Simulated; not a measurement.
# NbAlGa in the AlB2 type: Migdal–Eliashberg transition temperature

Aim: the phonon-mediated transition temperature of NbAlGa in the AlB2 type at ambient pressure, over a range of μ*. The cell shown first is a relaxed one, from steps not shown here.

Program: an electronic-structure code. Level of theory: DFT PBE, scalar-relativistic, plane waves, PAW; PAW set soft_1. Results are calculated unless marked as measured.

The structure was built from a prototype and need not be the compound's stable phase.

## 1. The cell after earlier relaxation steps

The structure is hexagonal, space group P-6m2 (No. 187). The conventional cell has a = 4.476 Å, b = 4.476 Å, c = 2.816 Å, α = 90.00°, β = 90.00°, γ = 120.00°. Nearest to Nb lie 2 Nb at 2.82 Å and 6 Ga at 2.94 Å and 6 Al at 2.94 Å. Nearest to Al lie 3 Ga at 2.58 Å and 2 Al at 2.82 Å and 6 Nb at 2.94 Å. Ga has 3 Al at 2.58 Å and 2 Ga at 2.82 Å and 6 Nb at 2.94 Å nearest. Farther neighbours are not listed.

## 2. Electron–phonon run: q 3×3×2, k 6×6×8, scattering 8×8×12

The run that gives the couplings also evaluates McMillan's and Allen and Dynes's formulas and, where asked, the Eliashberg equations, over a range of μ*.

Input file input.yaml:

```yaml
crystal:
  lattice:
    - [4.4757137384, 3.3081e-06, 0.0]
    - [-2.2378597341, 3.8760801435, 0.0]
    - [0.0, 0.0, 2.8164914985]
  atoms:
    - { symbol: Nb, position: [0.0, 0.0, 0.0] }
    - { symbol: Al, position: [0.3333333333, 0.6666666667, 0.5] }
    - { symbol: Ga, position: [0.6666666667, 0.3333333333, 0.5] }
kpoints:
  mp_grid: { grid: [6, 6, 8] }
hamiltonian:
  xc: pbe
  pseudopotentials: { kind: paw, paw: { folder: soft_1 } }
scf:
  occupations: { method: methfessel_paxton, width: 0.2 }
output:
  eigenvalues: true
phonons:
  method: dfpt
  qmesh: [3, 3, 2]
  temperatures: { t_max: 1000, t_step: 50 }
  qpath:
    path:
      - [[0.0, 0.0, 0.0], [0.5, 0.0, 0.0], [0.33333333, 0.33333333, 0.0], [0.0, 0.0, 0.0], [0.0, 0.0, 0.5], [0.5, 0.0, 0.5], [0.33333333, 0.33333333, 0.5], [0.0, 0.0, 0.5]]
      - [[0.5, 0.0, 0.5], [0.5, 0.0, 0.0]]
      - [[0.33333333, 0.33333333, 0.5], [0.33333333, 0.33333333, 0.0]]
    npoints: 10
  electrical_resistivity:
    mesh: [8, 8, 12]
    temperatures: [20.0, 50.0, 77.0, 100.0, 150.0, 200.0, 300.0, 400.0, 600.0, 800.0]
  superconductivity: { mesh: [8, 8, 12] }
```

Command:

```
> dft run input.yaml --threads 4 --pin off --max-ram 12288MiB --backend cpu --events-out ev --progress --plain --runs-dir out
```

Numbers of over 12 decimals in the logs are rounded to 6 here.

Log:

```text
Engine: dft, x86_64-unknown-linux-gnu
Pseudopotentials: kind: paw
Pseudopotential: Nb, paw, valence charge 13, recommended cutoff 420 eV (normal), soft_1/Nb.paw
Pseudopotential: Al, paw, valence charge 3, recommended cutoff 420 eV (normal), soft_1/Al.paw
Pseudopotential: Ga, paw, valence charge 13, recommended cutoff 420 eV (normal), soft_1/Ga.paw
Functional definition: PBE
  parameter kappa = 0.804
  parameter beta = 0.066725
  exchange = pbe_x(kappa = kappa, mu = beta*pi^2/3)
  correlation = pbe_c(beta = beta)
Crystal: 3 atoms, lattice volume = 48.861 Å³
Basis set: ecut = 420 eV, 939 PW (Γ), exchange–correlation on 60×60×40 points (8 copies of the dense FFT grid, shifted against one another)
Bands: 19, of which v1, the nominal top of the filled ones, is band 15 counted from 1 (14 counted from 0)
Symmetry: 12 space group operations
k-points: 35 of 288 (time reversal used)
Non-local potential: Nb, projectors of the file, l = 0: 3, l = 1: 2, l = 2: 2, l = 3: 1
Non-local potential: Al, projectors of the file, l = 0: 2, l = 1: 2, l = 2: 1
Non-local potential: Ga, projectors of the file, l = 0: 2, l = 1: 2, l = 2: 3, l = 3: 1
PAW form: soft (Blöchl's): semilocal exchange-correlation on the pseudo side does not see the compensation charge
PAW one-centre angular grid: Nb, 590 points (default); XC on 64 Gauss nodes
PAW one-centre angular grid: Al, 110 points (default); XC on 64 Gauss nodes
PAW one-centre angular grid: Ga, 590 points (default); XC on 64 Gauss nodes
Initial density: superposition of atomic densities (chi_scale 0.1, normalization cell, long waves kept (reshape's long-wave potential 0.00 eV rms))
Initial wavefunctions: pseudopotential atomic-orbital guess
Functional: x = pbe(κ = 0.804, μ = 0.219515), c = pbe(β = 0.066725)
SCF iter   1: F=—  HF=-8874.022380 eV  |F-HF|=—  |Δ(HF+E_count)|=         —  Δρ=5.75e-2  dr2=2.15e0  ethr=3.10e-3  ⟨swp⟩=5.0  Hψ=3024  notcnv=0
preconditioner: auto → none  [metal: Δε(μ)=0.080 eV  Ē_g=11.000 eV  σ=0.200 eV  W_gap=0.31  n_scr=8 (ndim 8)  ℏωp=24.3 eV  f_vac=0.000  D(μ)=1.69/eV (n_scr^D=8)  sad-step TF]
SCF iter   2: F=—  HF=-8873.599885 eV  |F-HF|=—  |Δ(HF+E_count)|=   4.22e-1  S|Δr|=    0.00e0  Δρ=3.79e-2  dr2=8.47e-1  ethr=3.10e-3  ⟨swp⟩=2.0  Hψ=1466  notcnv=0  defer=1
SCF iter   3: F=—  HF=-8873.470022 eV  |F-HF|=—  |Δ(HF+E_count)|=   1.30e-1  S|Δr|=    0.00e0  Δρ=1.69e-2  dr2=1.06e-1  ethr=2.92e-3  ⟨swp⟩=2.0  Hψ=1219  notcnv=0  defer=1
SCF iter   4: F=—  HF=-8873.380822 eV  |F-HF|=—  |Δ(HF+E_count)|=   8.92e-2  S|Δr|=    0.00e0  Δρ=2.40e-3  dr2=1.31e-3  ethr=3.65e-4  ⟨swp⟩=2.0  Hψ=1407  notcnv=0  defer=1
SCF iter   5: F=—  HF=-8873.381430 eV  |F-HF|=—  |Δ(HF+E_count)|=   6.07e-4  S|Δr|=    0.00e0  Δρ=4.99e-4  dr2=6.64e-5  ethr=4.53e-6  ⟨swp⟩=2.7  Hψ=1292  notcnv=0  defer=1
SCF iter   6: F=—  HF=-8873.381447 eV  |F-HF|=—  |Δ(HF+E_count)|=   1.71e-5  S|Δr|=    0.00e0  Δρ=9.06e-5  dr2=8.68e-6  ethr=2.29e-7  ⟨swp⟩=2.4  Hψ=1004  notcnv=0  defer=1
SCF iter   7: F=—  HF=-8873.381444 eV  |F-HF|=—  |Δ(HF+E_count)|=   2.38e-6  S|Δr|=    0.00e0  Δρ=1.41e-5  dr2=1.18e-7  ethr=2.99e-8  ⟨swp⟩=2.0  Hψ=842  notcnv=0  defer=1
SCF iter   8: F=—  HF=-8873.381443 eV  |F-HF|=—  |Δ(HF+E_count)|=   1.07e-6  S|Δr|=    0.00e0  Δρ=1.68e-6  dr2=9.19e-10  ethr=4.08e-10  ⟨swp⟩=2.0  Hψ=1046  notcnv=0  defer=1
SCF iter   9: F=—  HF=-8873.381443 eV  |F-HF|=—  |Δ(HF+E_count)|=  3.26e-10  S|Δr|=    0.00e0  Δρ=2.83e-7  dr2=4.49e-11  ethr=3.17e-12  ⟨swp⟩=2.0  Hψ=1151  notcnv=0  defer=1
SCF iter  10: F=-8873.381443 eV  HF=-8873.381443 eV  |F-HF|=1.82e-12  |Δ(HF+E_count)|=  9.09e-12  S|Δr|=    0.00e0  Δρ=6.72e-8  dr2=1.95e-12  ethr=1.00e-12  ⟨swp⟩=5.1  Hψ=2603  notcnv=0
SCF 1 converged in 10 iterations: F = -8873.381443 eV  dr2 = 1.95e-12
  greatest PAW one-centre occupation: 0.998 electrons in one spin orbital (limit 2), on the Nb atom at site 0 (counted from 0), in its partial waves of l = 0
phonons: the bands overlap, so this run is a metal and interpolates without the dipole-dipole term. If the crystal is really an insulator or semiconductor, its LO-TO splitting is missing
NSCF: frozen V_eff on 35 k-points
NSCF: frozen V_eff on 100 k-points
DFPT response loops at q = (0, 0, 0) (fractional): preconditioner auto → Kerker (q_TF=auto, 2.501 Å⁻¹) (partly filled bands, converged f_vac=0.000); β = 1.00, the filter's whole step (`scf.mixing.beta` (0.50) is not read by the response loops under this deck's `scf.mixing.preconditioner`; to damp them name `kerker` or `kerker_dos`, under which they read `scf.mixing.beta`, and type it under 1.00, their step now; both keys bind the ground state too); Broyden in place of MSR1
NSCF: frozen V_eff on 200 k-points
DFPT response loops at q = (0, 0, -0.5) (fractional): mixed as the last ones told, above
NSCF: frozen V_eff on 360 k-points
DFPT response loops at q = (0, 0.333333, 0) (fractional): mixed as the last ones told, above
NSCF: frozen V_eff on 360 k-points
DFPT response loops at q = (0, 0.333333, -0.5) (fractional): mixed as the last ones told, above
NSCF: frozen V_eff on 360 k-points
DFPT response loops at q = (0.333333, 0.333333, 0) (fractional): mixed as the last ones told, above
NSCF: frozen V_eff on 360 k-points
DFPT response loops at q = (0.333333, 0.333333, -0.5) (fractional): mixed as the last ones told, above
SCF iter   1: F=—  HF=-8874.022380 eV  |F-HF|=—  |Δ(HF+E_count)|=         —  Δρ=5.75e-2  dr2=2.15e0  ethr=3.10e-3  ⟨swp⟩=5.0  Hψ=3024  notcnv=0
SCF iter   2: F=—  HF=-8873.599885 eV  |F-HF|=—  |Δ(HF+E_count)|=   4.22e-1  S|Δr|=    0.00e0  Δρ=3.79e-2  dr2=8.47e-1  ethr=3.10e-3  ⟨swp⟩=2.0  Hψ=1466  notcnv=0  defer=1
SCF iter   3: F=—  HF=-8873.470022 eV  |F-HF|=—  |Δ(HF+E_count)|=   1.30e-1  S|Δr|=    0.00e0  Δρ=1.69e-2  dr2=1.06e-1  ethr=2.92e-3  ⟨swp⟩=2.0  Hψ=1219  notcnv=0  defer=1
SCF iter   4: F=—  HF=-8873.380822 eV  |F-HF|=—  |Δ(HF+E_count)|=   8.92e-2  S|Δr|=    0.00e0  Δρ=2.40e-3  dr2=1.31e-3  ethr=3.65e-4  ⟨swp⟩=2.0  Hψ=1407  notcnv=0  defer=1
SCF iter   5: F=—  HF=-8873.381430 eV  |F-HF|=—  |Δ(HF+E_count)|=   6.07e-4  S|Δr|=    0.00e0  Δρ=4.99e-4  dr2=6.64e-5  ethr=4.53e-6  ⟨swp⟩=2.7  Hψ=1292  notcnv=0  defer=1
SCF iter   6: F=—  HF=-8873.381447 eV  |F-HF|=—  |Δ(HF+E_count)|=   1.71e-5  S|Δr|=    0.00e0  Δρ=9.06e-5  dr2=8.68e-6  ethr=2.29e-7  ⟨swp⟩=2.4  Hψ=1004  notcnv=0  defer=1
SCF iter   7: F=—  HF=-8873.381444 eV  |F-HF|=—  |Δ(HF+E_count)|=   2.38e-6  S|Δr|=    0.00e0  Δρ=1.41e-5  dr2=1.18e-7  ethr=2.99e-8  ⟨swp⟩=2.0  Hψ=842  notcnv=0  defer=1
SCF iter   8: F=—  HF=-8873.381443 eV  |F-HF|=—  |Δ(HF+E_count)|=   1.07e-6  S|Δr|=    0.00e0  Δρ=1.68e-6  dr2=9.19e-10  ethr=4.08e-10  ⟨swp⟩=2.0  Hψ=1046  notcnv=0  defer=1
SCF iter   9: F=—  HF=-8873.381443 eV  |F-HF|=—  |Δ(HF+E_count)|=  3.26e-10  S|Δr|=    0.00e0  Δρ=2.83e-7  dr2=4.49e-11  ethr=3.17e-12  ⟨swp⟩=2.0  Hψ=1151  notcnv=0  defer=1
SCF iter  10: F=-8873.381443 eV  HF=-8873.381443 eV  |F-HF|=1.82e-12  |Δ(HF+E_count)|=  9.09e-12  S|Δr|=    0.00e0  Δρ=6.69e-8  dr2=1.96e-12  ethr=1.00e-12  ⟨swp⟩=2.5  Hψ=1349  notcnv=0
SCF 2 converged in 10 iterations: F = -8873.381443 eV  dr2 = 1.96e-12
NSCF: frozen V_eff on 70 k-points
SCF converged after 10 iterations
Stability not checked: this state was not tested for a lower state beside it, because cold or Methfessel-Paxton smearing, or corrected tetrahedra, fill the levels in a way that the test cannot read (fill_not_monotonic; see scf.lower_state_search)
Free energy (F): -8873.381443 eV
Harris-Foulkes:  -8873.381443 eV  (|F-HF|=1.82e-12)
Internal energy: -8873.386820 eV  (E = F + TS)
E sigma→0 (E₀):  -8873.382787 eV
Entropy (-TS):   0.005376 eV (1.792 meV/atom)
Fermi energy:    13.328330 eV
--- Per-component energies (eV) ---
  E_band       = -96.025983
  E_kinetic    = 508.420885
  E_local      = -2234.805686  (includes V_loc(G=0)·N_el)
  E_nonlocal   = 12.469479
  E_hartree    = 1216.319957
  E_xc         = -267.519033
  E_vxc        = -286.942994  (∫ρ·V_xc dr)
  E_paw        = -5543.037868  (= ΣΔE_a)
  E_vpaw       = -527.807338  (= ΣTr[D̂ρ^β])
  E_aug_tail   = -0.000197  (compensation charges beyond the density's cutoff)
  E_ewald      = -2565.234357
  E_smearing   = 0.005376  (= −TS)
  E_closure    = 0.000000  (closes the sum)
  Σ components = -8873.381443   (vs F -8873.381443, Δ=0.00e0)
--- Band table (eV; the first three rows and the last of 35) ---
  k-point 0: bands = [... 11 lower, 9.6435, 10.9997, 11.7984, 14.6806, 14.6806, 16.0200, 16.0200, 18.4188]
  k-point 1: bands = [... 11 lower, 9.9141, 11.4858, 12.0777, 13.6118, 13.6118, 17.0616, 17.0616, 18.0416]
  k-point 2: bands = [... 11 lower, 10.6995, 11.8141, 12.2773, 12.2773, 12.9824, 16.0900, 17.2944, 17.2944]
  k-point 34: bands = [... 11 lower, 10.3894, 10.6657, 12.0075, 13.6222, 14.5506, 15.0942, 15.4792, 15.8661]
--- Phonons (Γ-DFPT): 6 representative perturbations + reference (Σ response iterations 25) ---
  ASR residual: 6.002e-5 → 0.000e0 eV/Å²; symmetrization residual: 3.016e-7 eV/Å²
  ASR residual per site (eV/Å²): 5.07e-5 9.08e-6 6.00e-5
  Γ frequencies (cm⁻¹): 0.00 0.00 0.00 86.55 168.96 168.96 176.15 314.13 314.13
--- Phonons (arbitrary-q DFPT): 6 irreducible q on the 3×3×2 mesh ---
  q = [0.0000, 0.0000, 0.0000] (star 1, of the zone-centre solve; hermiticity 7.45e-8, symmetrization 6.20e-9): -0.00 0.00 0.00 86.55 168.96 168.96 176.15 314.13 314.13
  q = [0.0000, 0.0000, -0.5000] (star 1, 6 solved perturbations in 405 linear systems a pass and spin channel, the states on 100 of 288 k-point pairs; hermiticity 1.83e-8, symmetrization 9.13e-9): 139.90 139.90 144.93 160.05 160.05 226.80 279.27 311.02 311.02
  q = [0.0000, 0.3333, 0.0000] (star 6, 9 solved perturbations in 1395 linear systems a pass and spin channel, the states on 180 of 288 k-point pairs; hermiticity 6.83e-8, symmetrization 7.87e-9): 50.07 72.06 113.56 126.00 135.09 160.02 167.84 309.44 316.57
  q = [0.0000, 0.3333, -0.5000] (star 6, 9 solved perturbations in 1395 linear systems a pass and spin channel, the states on 180 of 288 k-point pairs; hermiticity 1.70e-8, symmetrization 8.48e-9): 84.24 127.02 149.26 158.12 173.29 226.49 282.85 312.79 318.88
  q = [0.3333, 0.3333, 0.0000] (star 2, 6 solved perturbations in 690 linear systems a pass and spin channel, the states on 180 of 288 k-point pairs; hermiticity 2.16e-8, symmetrization 6.09e-9): 78.77 101.45 123.05 129.04 139.03 154.27 193.20 300.44 310.75
  q = [0.3333, 0.3333, -0.5000] (star 2, 6 solved perturbations in 690 linear systems a pass and spin channel, the states on 180 of 288 k-point pairs; hermiticity 2.02e-8, symmetrization 9.90e-9): 58.42 101.01 121.04 178.92 196.27 220.58 288.65 304.15 334.63
  sum rule: each row above includes the acoustic sum rule's correction from the zone centre's row sums; it moved no ω² by more than (0.48 cm⁻¹)²
  mesh force constants: q→R imaginary residual 1.36e-16; ASR residual 6.002e-5 → 0.000e0 eV/Å²; symmetrization residual 5.329e-15 eV/Å²
  interpolated dispersion: 93 rows × 9 modes
  density of states and harmonic sums: on the 18×18×22 q-mesh, interpolated from the force constants of a 3×3×2 supercell (no non-analytic term)
  largest difference from the sums on the solved wave vectors: F 2.65e-2 eV, S 4.08e-5 and C_V 1.43e-5 eV/K
  zero-point energy: 0.102542 eV/cell   skipped modes (ω ≤ 0): 3   left out of the sums: 4.68e-5 of the cell's modes: C_V's classical limit lies that fraction below 3 k_B per atom; for a crystal, a wire or a layer, F and S can be off by more, and a phonons.interpolated_qmesh denser along its periods is the remedy for the sampling
--- Electrical resistivity: potentials and phonons of a 3×3×2 supercell ---
  scattering by harmonic phonons alone, with no dipole-dipole term; scattering by other electrons, impurities, surfaces and spin disorder is left out, and so is spin–orbit coupling
  the resistivity is that of a variational response, whose dependence on the energy is improved iteratively
  at the Fermi level of each mesh (of a tensor a third of its trace):
           mesh   spin    states/(eV spin)  plasma energy (eV)         λ      λ_tr    ħω_log (meV)
         8×8×12                     0.7780              4.4763    0.8232    0.8745          11.450
          4×4×6                     0.9052              4.4803    0.8967    0.9688          11.082
  resistivity on the deck's mesh, µΩ·cm:
     T (K)       trace/3  mesh converged            xx            yy            zz    lowest order   relaxation time
     20.00     2.3492e-1              no     2.7226e-1     2.7226e-1     1.6023e-1       4.3292e-1         2.8862e-1
     50.00      3.3990e0              no      3.9419e0      3.9419e0      2.3133e0        4.7922e0          4.1162e0
     77.00      7.5893e0              no      8.7709e0      8.7709e0      5.2262e0        1.0044e1          8.9934e0
    100.00      1.1370e1              no      1.3113e1      1.3113e1      7.8832e0        1.4654e1          1.3320e1
    150.00      1.9565e1              no      2.2505e1      2.2505e1      1.3687e1        2.4587e1          2.2637e1
    200.00      2.7554e1              no      3.1644e1      3.1644e1      1.9372e1        3.4342e1          3.1714e1
    300.00      4.3133e1              no      4.9435e1      4.9435e1      3.0530e1        5.3750e1          4.9450e1
    400.00      5.8535e1              no      6.6992e1      6.6992e1      4.1621e1        7.3509e1          6.7009e1
    600.00      8.9268e1              no      1.0204e2      1.0204e2      6.3728e1        1.1441e2          1.0204e2
    800.00      1.1998e2              no      1.3712e2      1.3712e2      8.5699e1        1.5657e2          1.3692e2
  mean free path at 20 K (of a tensor a third of its trace): 900 nm by what each carries, 581 by the Fermi surface alone
  mean free path at 50 K (of a tensor a third of its trace): 53.5 nm by what each carries, 40.2 by the Fermi surface alone
  mean free path at 77 K (of a tensor a third of its trace): 22.3 nm by what each carries, 18.0 by the Fermi surface alone
  mean free path at 100 K (of a tensor a third of its trace): 14.5 nm by what each carries, 12.0 by the Fermi surface alone
  mean free path at 150 K (of a tensor a third of its trace): 8.18 nm by what each carries, 6.95 by the Fermi surface alone
  mean free path at 200 K (of a tensor a third of its trace): 5.76 nm by what each carries, 4.93 by the Fermi surface alone
  mean free path at 300 K (of a tensor a third of its trace): 3.68 nm by what each carries, 3.15 by the Fermi surface alone
  mean free path at 400 K (of a tensor a third of its trace): 2.72 nm by what each carries, 2.32 by the Fermi surface alone
  mean free path at 600 K (of a tensor a third of its trace): 1.81 nm by what each carries, 1.52 by the Fermi surface alone
  mean free path at 800 K (of a tensor a third of its trace): 1.36 nm by what each carries, 1.13 by the Fermi surface alone
  the resistivity times a path that all electrons share, by the Fermi surface of the deck's mesh alone (a third of the trace): 1.338e-15 Ω·m²
  not converged in the mesh (λ; λ_tr; the resistivity at 20 K by 89.86 %; the resistivity at 50 K by 53.16 %; the resistivity at 77 K by 46.11 %; the resistivity at 100 K by 43.71 %; the resistivity at 150 K by 41.73 %; the resistivity at 200 K by 41.15 %; the resistivity at 300 K by 41.02 %; the resistivity at 400 K by 41.14 %; the resistivity at 600 K by 40.85 %; the resistivity at 800 K by 39.43 %): between neighb [...]
  vibrations of 18 cells: unjudged by the run; compare a larger repeat
  the changes of the potential over all sites missed a rigid shift's by 0.00 % (the site terms' by 0.02 %)
  between the force constants' wavevectors the phonons are obtained by Fourier interpolation alone: along a vector of fewer than three repeats the shortest translation of the supercell is 5.633 Å, and under 7.500 Å the phonon self-energy is left out by default: enlarge phonons.supercell (under dfpt, phonons.qmesh)
--- Superconductivity: potentials and phonons of a 3×3×2 supercell ---
           mesh         λ    ħω_log (meV)  μ* declared at (meV)
         8×8×12    0.8232          11.450               15.570
          4×4×6    0.8967          11.082               15.333
  λ by the species' shares of the modes' patterns: Nb 0.4117, Al 0.1087, Ga 0.3028
  with the Fermi level up to 41.3 meV (the hardest mode) off, states and modes as they are: density of states 0.7148 to 0.8472 /eV of one spin and cell, λ 0.7881 to 0.8666
  transition temperature on the deck's mesh (K), isotropic and anisotropic, restricted to the Fermi surface (FSR) and over the full bandwidth (FBW), and the last with the density of states resolved in a narrower window:
        μ*   McMillan   Allen–Dynes      iso. FSR      iso. FBW    aniso. FSR    aniso. FBW  narrow window
      0.08      7.445         7.885         7.342         7.342         8.073         8.065          8.079
      0.10      6.595         6.946         6.351         6.352         7.098         7.091          7.102
      0.12      5.775         6.054         5.433         5.438         6.191         6.188          6.194
      0.13      5.378         5.627         5.003         5.010         5.763         5.762          5.765
      0.14      4.991         5.212         4.592         4.601         5.353         5.354          5.355
      0.16      4.249         4.422         3.829         3.842         4.585         4.592          4.586
      0.20      2.912         3.013         2.539         2.560         3.262         3.279          3.262
  isotope coefficients −∂ln Tc/∂ln M under μ* = 0.13, the force constants as they are, of the isotropic transitions restricted to the Fermi surface and over the full bandwidth: Nb 0.297 and 0.297, Al 0.026 and 0.026, Ga 0.106 and 0.106
  gaps at the Fermi level over the full bandwidth under μ* = 0.1, 1.773 K: 0.539 to 1.788 meV
  gaps at the Fermi level over the full bandwidth under μ* = 0.13, 1.440 K: 0.375 to 1.465 meV
  gaps at the Fermi level over the full bandwidth under μ* = 0.16, 1.148 K: 0.246 to 1.179 meV
  not converged in the mesh (λ, the transition temperature): between neighbouring meshes, the two finest first, λ moves by 8.93 % and the anisotropic transition temperature over the full bandwidth at μ* = 0.13 by 18.33 %; converged means that the two finest part by at most 2.00 % and 5.00 %
  vibrations of 18 cells: unjudged by the run; compare a larger repeat
  the changes of the potential over all sites missed a rigid shift's by 0.00 % (the site terms' by 0.02 %)
  between the force constants' wavevectors the phonons are obtained by Fourier interpolation alone: along a vector of fewer than three repeats the shortest translation of the supercell is 5.633 Å, and under 7.500 Å the phonon self-energy is left out by default: enlarge phonons.supercell (under dfpt, phonons.qmesh)
```

Wall time 1.9 min (4 threads of AMD EPYC 9B14 (Zen 4), shared host); peak memory 0.83 GiB.

Reading the cycles: dr2 is the Hartree energy of the density residual (eV), the measure of convergence; HF is the Harris–Foulkes estimate of the energy, which meets the free energy F at convergence.

Numbers from this step:

| Property | Result |
| --- | --- |
| volume per atom | 16.29 Å³/atom |
| metallic on mesh | yes |
| gap on the k-mesh | 0 eV |
| zero point energy | 0.1025 eV/cell |
| share of imaginary modes in the plain interpolation between solved wavevectors | 0 |
| highest frequency, solved or plainly interpolated | 334.6 cm⁻¹ |
| Debye temperature (second moment) | 376 K |
| resistivity at 300 K | 43.13 μΩ cm, mean of the axes |
| coupling constant λ | 0.8232 |
| density of states at the Fermi level | 0.778 states/eV a spin and cell |
| log mean phonon energy ħω_log | 11.45 meV |
| transport coupling constant λ_tr | 0.9663, 0.9663, 0.6909 (xx, yy, zz) |
| Drude plasma energy | 4.243, 4.243, 4.91 eV (xx, yy, zz) |
| resistivity times mean free path | 14.81, 14.81, 10.51 × 10⁻¹⁶ Ω m² (xx, yy, zz) |
| second-moment phonon energy ħω₂ | 15.57 meV |

[end of part 1 of 2]

[Logs are printed without paths, hosts, clocks, repeated set-up lines and the standing remarks that a program may print on its own settings, such as how far it seeks lower states.]

[Hosts, paths, dates, database ids (printed as entryN), source tags and the programs' standing remarks are cut or masked in the printed files.]
